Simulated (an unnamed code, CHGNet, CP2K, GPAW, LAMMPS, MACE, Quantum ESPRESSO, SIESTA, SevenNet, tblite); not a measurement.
# GPAW on glassy 54P2O5-23K2O-23MgO (mol %) (64 atoms): settings against a plane-wave reference, part 2 of 2

Wanted: GPAW inputs and outputs for glassy 54P2O5-23K2O-23MgO (mol %) (64 atoms), checked against a plane-wave reference.

Program: GPAW 26.7.0; the method stands at each step. Banners, paths, timers and routine set-up lines are dropped from the logs unmarked, and long logs keep their key lines alone; longer cuts are marked.

So far. Step 3 (PBE, LCAO dzp, h 0.18 Å, other mixer settings): Against the first run (46 %), the force difference from the reference is 47 %: another solver or mixer reaches the same state. Step 4 (PBE, LCAO dzp, h 0.25 Å): Against the first run (46 %), the force difference from the reference is 50 %: the grid matters here.

**5. PBE, LCAO sz(dzp), h 0.18 Å**

Method: Kohn-Sham DFT, PBE, PAW, atomic orbitals (sz(dzp)).

run.py reads:

```python
import numpy as np
from ase.io import read
from gpaw import GPAW, FermiDirac

atoms = read("structure.xyz")
atoms.calc = GPAW(
    mode="lcao",
    basis="sz(dzp)",
    h=0.18,
    xc="PBE",
    kpts={"size": (1, 1, 1), "gamma": True},
    occupations=FermiDirac(0.05),
    maxiter=200,
    symmetry={"point_group": False},
    txt="gpaw.txt",
)
energy = atoms.get_potential_energy(force_consistent=True)
forces = atoms.get_forces()
print(f"energy {energy:.6f} eV")
print("forces (eV/A)")
for i, (a, f) in enumerate(zip(atoms, forces)):
    print(f"{i:4d} {a.symbol:2s} {f[0]:10.5f} {f[1]:10.5f} {f[2]:10.5f}")
print(f"Fermi level {atoms.calc.get_fermi_level():.4f} eV")
for k in range(len(atoms.calc.get_ibz_k_points())):
    for s in range(atoms.calc.get_number_of_spins()):
        e = atoms.calc.get_eigenvalues(kpt=k, spin=s)
        n = np.searchsorted(e, atoms.calc.get_fermi_level())
        print(f"k {k} spin {s} levels about the Fermi level:", np.round(e[max(n - 6, 0):n], 4).tolist(), "|", np.round(e[n:n + 6], 4).tolist())
```

structure.xyz reads:

```xyz
64
Lattice="9.76442 0.00000 0.00000 0.00000 9.76442 0.00000 0.00000 0.00000 9.76442" Properties=species:S:1:pos:R:3 pbc="T T T"
[... 64 atom lines left out: the same atoms as in the first run ...]
```

Launch:

```sh
$ OMP_NUM_THREADS=1 python run.py > output.txt
```

Output:

```text
energy -228.379269 eV
forces (eV/A)
   0 P    -0.11510   -0.61331   -0.82506
   1 P     0.04775    1.15924   -1.57266
   2 P     0.81754   -1.51491    0.02222
   3 P    -0.30040    1.21013   -0.91666
   4 P    -2.75736    0.46358    1.32490
   5 P    -1.20013   -2.41746   -1.75666
[...]
61 O     8.11606   -4.23995    4.57978
  62 O     0.18175    8.19480   -4.32092
  63 O     3.95808   -1.58545    8.48792
Fermi level 4.8249 eV
k 0 spin 0 levels about the Fermi level: [3.3125, 3.3382, 3.413, 3.4392, 3.5699, 3.6789] | [5.9578, 7.0586, 7.7171, 7.8926, 8.0505, 8.6274]
```

gpaw.txt:

```text
Input parameters:
  mode=LCAO(),
  basis={'default': 'sz(dzp)'},
  h=0.18,
  kpts=MonkhorstPack(size=(1, 1, 1), gamma=True),
  maxiter=200,
  occupations=Occupations(name='fermi-dirac', width=0.05, fixmagmom=False),
[... lines left out ...]
  Fermi-Dirac:
[... lines left out ...]
convergence criteria:
- Maximum [total energy] change in last 3 cyles: 0.0005 eV / valence electron
[... lines left out ...]
Converged in 10 steps
[... lines left out ...]
  Free energy:    -228.379269
[... lines left out ...]
Fermi level: 4.825
[... lines left out ...]
|        ... |               |           |
|        243 |        13.342 |     0.000 |
Gap: 2.279 eV
Transition (v -> c):
  (s=0, k=0, n=199, [0.00, 0.00, 0.00]) -> (s=0, k=0, n=200, [0.00, 0.00, 0.00])
No difference between direct/indirect transitions
```

Numbers from this run, and their distance from the reference:

| Quantity | Value |
| --- | --- |
| r.m.s. force component | 3.622 eV/Å |
| r.m.s. difference of force components | 3259 meV/Å |
| longest difference of force vectors | 9553 meV/Å |
| force difference over r.m.s. force | 256.1 % |
| slope of forces against the reference's | 1.272 |
| correlation of force components | 0.4468 |
| gap (highest filled to lowest empty level) | 2.279 eV |
| gap difference | -1.258 eV |

This is a coarse setting, run to see what it loses.

Against the first run (46 %), the force difference from the reference is 256 %, with 292 basis functions against 886: the smaller basis costs accuracy.

**6. The ladder**

Differences are against the plane-wave reference, forces as r.m.s. over components; share is that over the reference's r.m.s. force, slope the least-squares factor from reference forces to these. Total energies of different programs have different zeros and aren't compared.

| run | Δ force, r.m.s. (meV/Å) | share (%) | slope | Δ gap (eV) | cores |
| --- | --- | --- | --- | --- | --- |
| reference | - | - | - | - | 4 |
| GPAW PBE, LCAO dzp, h 0.18 Å | 591 | 46.4 | 1.165 | -0.329 | 1 |
| GPAW PBE, LCAO dzp, h 0.18 Å, other mixer settings | 592 | 46.5 | 1.166 | -0.330 | 1 |
| GPAW PBE, LCAO dzp, h 0.25 Å (coarse) | 635 | 49.9 | 1.169 | -0.341 | 1 |
| GPAW PBE, LCAO sz(dzp), h 0.18 Å (coarse) | 3259 | 256 | 1.272 | -1.26 | 1 |

Rows marked coarse were listed beforehand as settings not expected to be converged; some can still land near the reference.

Within one program, basis, potentials and functional, energies share a zero. Each run against its twin at the usual cutoff or grid and solver:

| run | twin | Δ energy (meV/atom) | Δ force, r.m.s. (meV/Å) |
| --- | --- | --- | --- |
| GPAW PBE, LCAO dzp, h 0.18 Å, other mixer settings | LCAO dzp, h 0.18 Å | 0 | 3.02 |
| GPAW PBE, LCAO dzp, h 0.25 Å | LCAO dzp, h 0.18 Å | 336 | 231 |

**7. What came out**

```yaml
nearest_in_forces: GPAW PBE, LCAO dzp, h 0.18 Å, 46 %
```

What this shows: The PBE runs in local orbitals, coarse settings apart, differ by 46 % (GPAW PBE, LCAO dzp, h 0.18 Å) to 47 % (GPAW PBE, LCAO dzp, h 0.18 Å, other mixer settings); basis, grid and potentials can all enter, and differences of this size make the forces unusable. Runs with settings chosen to be coarse differ by 50 % (GPAW PBE, LCAO dzp, h 0.25 Å) to 256 % (GPAW PBE, LCAO sz(dzp), h 0.18 Å), their programs' other errors included. At the same functional, gaps differ from the reference's 3.54 eV by between -1.26 and -0.33 eV. The quench rate of 6 K/ps is many orders above laboratory rates, so the cell is likely richer in defects and strain than a real sample. The network of bonds at the start is that of the classical potential that made the cell, and needn't be the one that DFT or experiment would give. The reference's pressure of 3.7 GPa belongs to a cell and atoms that aren't relaxed at this level. The electronic-structure runs sample only Γ, in a cell whose shortest periodic width is 10 Å.

[Also dropped from logs without a mark: logging warnings of Python, and SIESTA's first energy breakdown and zero terms.]

[Logs are printed without paths, hosts, clocks, repeated set-up lines and the standing remarks that a program may print on its own settings, such as how far it seeks lower states.]

[Hosts, paths, dates, database ids (printed as entryN), source tags and the programs' standing remarks are cut or masked in the printed files.]

[This study's Quantum ESPRESSO runs used version 7.5.]
